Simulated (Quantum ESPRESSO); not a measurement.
# CO2 (invented, CdI2 type): band edges, effective masses and transport, part 5 of 7

How do electrons and holes move in CO2 (invented, CdI2 type)? Find the band edges, their curvature and the transport coefficients against doping.

Quantum ESPRESSO 7.5; DFT PBEsol, scalar-relativistic, plane waves, GBRV ultrasoft pseudopotentials.

So far, gap on the ground-state mesh (eV): step 2 (a first look on a coarse mesh) 4.61; step 3 (relaxing the structure) 4.79. The relaxed cell has a = 2.348, c = 5.104 Å (conventional setting).

### 7. Locating the extrema

An extremum need not lie on a mesh point. Small steps around each candidate give slope and curvature, and a Newton step moves towards the true extremum.

The input, bands.in:

```
&CONTROL
  verbosity = 'high'
  calculation = 'bands'
  prefix      = 'x'
  outdir      = './tmp'
  pseudo_dir  = './pseudo'
/
&SYSTEM
  nbnd = 17
  ibrav       = 0
  nat         = 3
  ntyp        = 2
  ecutwfc     = 45.0
  ecutrho     = 270.0
  occupations = 'fixed'
/
&ELECTRONS
  diago_full_acc = .true.
  diago_thr_init = 1.0d-9
  conv_thr         = 1.0d-12
  mixing_beta      = 0.7
  electron_maxstep = 100
/
ATOMIC_SPECIES
 C      12.0110  C.upf
 O      15.9990  O.upf
CELL_PARAMETERS angstrom
     2.348070461    0.000000000    0.000000000
    -1.174035231    2.033488669    0.000000000
     0.000000000    0.000000000    5.103641151
ATOMIC_POSITIONS crystal
 C      0.000000000   0.000000000   0.000000000
 O      0.333333333   0.666666667   0.171556534
 O      0.666666667   0.333333333   0.828443466
K_POINTS crystal
 38
   0.000000000  0.166666667 -0.125000000 1
   0.028754844  0.152289245 -0.125000000 1
   0.000000000  0.191569092 -0.125000000 1
   0.000000000  0.166666667 -0.062500000 1
   0.020332745  0.174108968 -0.125000000 1
   0.020332745  0.138891620 -0.125000000 1
   0.020332745  0.156500294 -0.080805826 1
   0.020332745  0.156500294 -0.169194174 1
      [... 30 more points cut here ...]
```

Launch:

```sh
OMP_NUM_THREADS=1 mpirun -n 4 pw.x -nk 4 -in bands.in > bands.out
```

What it wrote:

```text
[banner, memory and clock lines left out]
Program PWSCF v.7.5

     Atomic positions and unit cell read from directory:
     ./tmp/x.save/

     Message from routine setup:
     using ibrav=0 with symmetry is DISCOURAGED, use correct ibrav instead

     G-vector sticks info

     bravais-lattice index     =            0
     lattice parameter (alat)  =       4.4372  a.u.
     unit-cell volume          =     164.4484 (a.u.)^3
     number of atoms/cell      =            3
     number of atomic types    =            2
     number of electrons       =        16.00
     number of Kohn-Sham states=           17
     kinetic-energy cutoff     =      45.0000  Ry
     charge density cutoff     =     270.0000  Ry
     Exchange-correlation= SLA  PW   PSX  PSC
                           (   1   4  10   8   0   0   0)

     celldm(1)=   4.437210  celldm(2)=   0.000000  celldm(3)=   0.000000
     celldm(4)=   0.000000  celldm(5)=   0.000000  celldm(6)=   0.000000

     crystal axes: (cart. coord. in units of alat)
               a(1) = (   1.000000   0.000000   0.000000 )
               a(2) = (  -0.500000   0.866025   0.000000 )
               a(3) = (   0.000000   0.000000   2.173547 )

     reciprocal axes: (cart. coord. in units 2 pi/alat)
               b(1) = (  1.000000  0.577350 -0.000000 )
               b(2) = (  0.000000  1.154701  0.000000 )
               b(3) = (  0.000000 -0.000000  0.460077 )

     PseudoPot. # 1 for C  read from file:
     ./pseudo/C.upf
     Pseudo is Ultrasoft + core correction, Zval =  4.0
     Using radial grid of  721 points,  4 beta functions with:
                l(1) =   0
                l(2) =   0
                l(3) =   1
                l(4) =   1
     Q(r) pseudized with  8 coefficients,  rinner =    1.100   1.100   1.100

     PseudoPot. # 2 for O  read from file:
     ./pseudo/O.upf
     Pseudo is Ultrasoft + core correction, Zval =  6.0
     Using radial grid of  737 points,  5 beta functions with:
                l(1) =   0
                l(2) =   0
                l(3) =   1
                l(4) =   1
                l(5) =   2
     Q(r) pseudized with  8 coefficients,  rinner =    0.900   0.900   0.900
                                                       0.900   0.900

     atomic species   valence    mass     pseudopotential
     C                 4.00    12.01100     C ( 1.00)
     O                 6.00    15.99900     O ( 1.00)

     12 Sym. Ops., with inversion, found

   Cartesian axes

     site n.     atom                  positions (alat units)
         1        C      tau(   1) = (   0.0000000   0.0000000   0.0000000  )
         2        O      tau(   2) = (  -0.0000000   0.5773503   0.3728862  )
         3        O      tau(   3) = (   0.5000000   0.2886751   1.8006607  )

   Crystallographic axes

     site n.     atom                  positions (cryst. coord.)
         1        C      tau(   1) = (  0.0000000  0.0000000  0.0000000  )
         2        O      tau(   2) = (  0.3333333  0.6666667  0.1715565  )
         3        O      tau(   3) = (  0.6666667  0.3333333  0.8284435  )

     number of k points=    38
                       cart. coord. in units 2pi/alat
        k(    1) = (   0.0000000   0.1924501  -0.0575097), wk =   0.0526316
        k(    2) = (   0.0287548   0.1924501  -0.0575097), wk =   0.0526316
        k(    3) = (   0.0000000   0.2212049  -0.0575097), wk =   0.0526316
        k(    4) = (   0.0000000   0.1924501  -0.0287548), wk =   0.0526316
        k(    5) = (   0.0203327   0.2127828  -0.0575097), wk =   0.0526316
        k(    6) = (   0.0203327   0.1721173  -0.0575097), wk =   0.0526316
        [...]

                       cryst. coord.
        k(    1) = (   0.0000000   0.1666667  -0.1250000), wk =   0.0526316
        k(    2) = (   0.0287548   0.1522892  -0.1250000), wk =   0.0526316
        k(    3) = (   0.0000000   0.1915691  -0.1250000), wk =   0.0526316
        k(    4) = (   0.0000000   0.1666667  -0.0625000), wk =   0.0526316
        k(    5) = (   0.0203327   0.1741090  -0.1250000), wk =   0.0526316
        k(    6) = (   0.0203327   0.1388916  -0.1250000), wk =   0.0526316
        [...]

     Dense  grid:    12357 G-vectors     FFT dimensions: (  24,  24,  54)

     Smooth grid:     6761 G-vectors     FFT dimensions: (  20,  20,  45)

     Dynamical RAM for                 wfc:       0.22 MB

     Dynamical RAM for     wfc (w. buffer):       0.22 MB

     Dynamical RAM for           str. fact:       0.38 MB

     Dynamical RAM for           local pot:       0.00 MB

     Dynamical RAM for          nlocal pot:       0.43 MB

     Dynamical RAM for                qrad:       1.88 MB

     Dynamical RAM for          rho,v,vnew:       1.28 MB

     Dynamical RAM for           G-vectors:       0.76 MB

     Dynamical RAM for          h,s,v(r/c):       0.05 MB

     Dynamical RAM for          <psi|beta>:       0.01 MB

     Dynamical RAM for                 psi:       0.43 MB

     Dynamical RAM for                hpsi:       0.43 MB

     Dynamical RAM for                spsi:       0.43 MB

     Dynamical RAM for      wfcinit/wfcrot:       0.44 MB

     Dynamical RAM for           addusdens:       5.23 MB

     Check: negative core charge=   -0.000004

     The potential is recalculated from file :
     ./tmp/x.save/charge-density

     Starting wfcs are   12 randomized atomic wfcs +    5 random wfcs

     Band Structure Calculation
     Davidson diagonalization with overlap

     Computing kpt #:     1  of    10 on this pool

     Computing kpt #:     2  of    10 on this pool

     Computing kpt #:     3  of    10 on this pool

     Computing kpt #:     4  of    10 on this pool

     Computing kpt #:     5  of    10 on this pool

     Computing kpt #:     6  of    10 on this pool

     Computing kpt #:     7  of    10 on this pool

     Computing kpt #:     8  of    10 on this pool

     Computing kpt #:     9  of    10 on this pool

     Computing kpt #:    10  of    10 on this pool

     ethr =  1.00E-09,  avg # of iterations = 26.1

     End of band structure calculation

          k = 0.0000 0.1925-0.0575 (   837 PWs)   bands (ev):

   -19.2767 -13.9096  -1.9184  -0.4663   1.4130   2.4718   3.8907   4.6551
    11.0485  12.3934  12.7812  13.3259  16.9380  25.3550  25.4701  28.8049
    31.7560

          k = 0.0288 0.1925-0.0575 (   838 PWs)   bands (ev):

   -19.2608 -13.8982  -1.9160  -0.4600   1.1870   2.6375   3.9001   4.5798
    11.0931  12.3574  12.8346  13.3415  16.9486  25.3484  25.4655  28.7481
    31.5509

          k = 0.0000 0.2212-0.0575 (   839 PWs)   bands (ev):

   -19.0495 -13.7514  -1.9893  -1.0689   1.1158   2.0321   3.9439   4.6619
    10.8827  12.6170  13.0025  13.7134  17.2150  24.9083  25.3611  28.6534
    31.5388

          k = 0.0000 0.1925-0.0288 (   838 PWs)   bands (ev):

   -19.2777 -13.9056  -1.9498  -0.4607   1.4130   2.4631   3.9450   4.6550
    11.0502  12.3743  12.7822  13.3131  16.9599  25.3882  25.4362  28.7590
    31.5155

     [... levels at further points cut ...]
          k = 0.2222 0.3646 0.0203 (   843 PWs)   bands (ev):

   -16.6458 -12.6027  -5.1430  -3.7682  -0.9081   0.8270   2.7266   4.6491
    11.3732  13.4467  14.6170  15.5557  19.2212  24.2304  25.1741  26.2459
    30.8245

     XML data file, pseudopotentials, collected wavefunctions
```

It took 1.7 s on 4 MPI ranks of Arm Neoverse V1, shared host; peak memory 0.08 GiB.

### 8. Locating the extrema

bands.in: that of step 7 with these lines changed.

```diff
@@ -36,10 +36,10 @@
  38
-   0.000000000  0.166666667 -0.125000000 1
-   0.028754844  0.152289245 -0.125000000 1
-   0.000000000  0.191569092 -0.125000000 1
-   0.000000000  0.166666667 -0.062500000 1
-   0.020332745  0.174108968 -0.125000000 1
-   0.020332745  0.138891620 -0.125000000 1
-   0.020332745  0.156500294 -0.080805826 1
-   0.020332745  0.156500294 -0.169194174 1
+   0.000000000  0.186298753 -0.116152827 1
+   0.009584948  0.181506279 -0.116152827 1
+   0.000000000  0.194599561 -0.116152827 1
+   0.000000000  0.186298753 -0.095319494 1
+   0.006777582  0.188779520 -0.116152827 1
+   0.006777582  0.177040404 -0.116152827 1
+   0.006777582  0.182909962 -0.101421436 1
+   0.006777582  0.182909962 -0.130884219 1
       [... 30 more points cut here ...]
```

What it wrote:

```text
[banner, memory and clock lines left out]
Program PWSCF v.7.5

     Atomic positions and unit cell read from directory:
     ./tmp/x.save/

     Message from routine setup:
     using ibrav=0 with symmetry is DISCOURAGED, use correct ibrav instead

     G-vector sticks info

     bravais-lattice index     =            0
     lattice parameter (alat)  =       4.4372  a.u.
     unit-cell volume          =     164.4484 (a.u.)^3
     number of atoms/cell      =            3
     number of atomic types    =            2
     number of electrons       =        16.00
[...]
k = 0.0096 0.2151-0.0534 (   838 PWs)   bands (ev):

   -19.0984 -13.7841  -1.9599  -0.9579   1.1475   2.1479   3.9425   4.6540
[...]
31.5225

          k = 0.0000 0.2247-0.0534 (   841 PWs)   bands (ev):

[...]
31.4755

          k = 0.0000 0.2151-0.0439 (   843 PWs)   bands (ev):

[...]
31.4495

     [... levels at further points cut ...]
          k = 0.2169 0.3689 0.0068 (   843 PWs)   bands (ev):

   -16.6319 -12.5989  -5.1525  -3.7850  -0.9106   0.8137   2.7162   4.6527
    11.3828  13.4516  14.6265  15.5623  19.2329  24.2485  25.1271  26.2722
    30.7929

     XML data file, pseudopotentials, collected wavefunctions
```

Run time: 1.6 s. Hardware: 4 MPI ranks; peak memory 0.08 GiB.

(Continued in part 6 of 7.)

[Launcher and loader lines and one remark on files are left out of these logs.]

[Logs are printed without paths, hosts, clocks, repeated set-up lines and the standing remarks that a program may print on its own settings, such as how far it seeks lower states.]

[Hosts, paths, dates, database ids (printed as entryN), source tags and the programs' standing remarks are cut or masked in the printed files.]
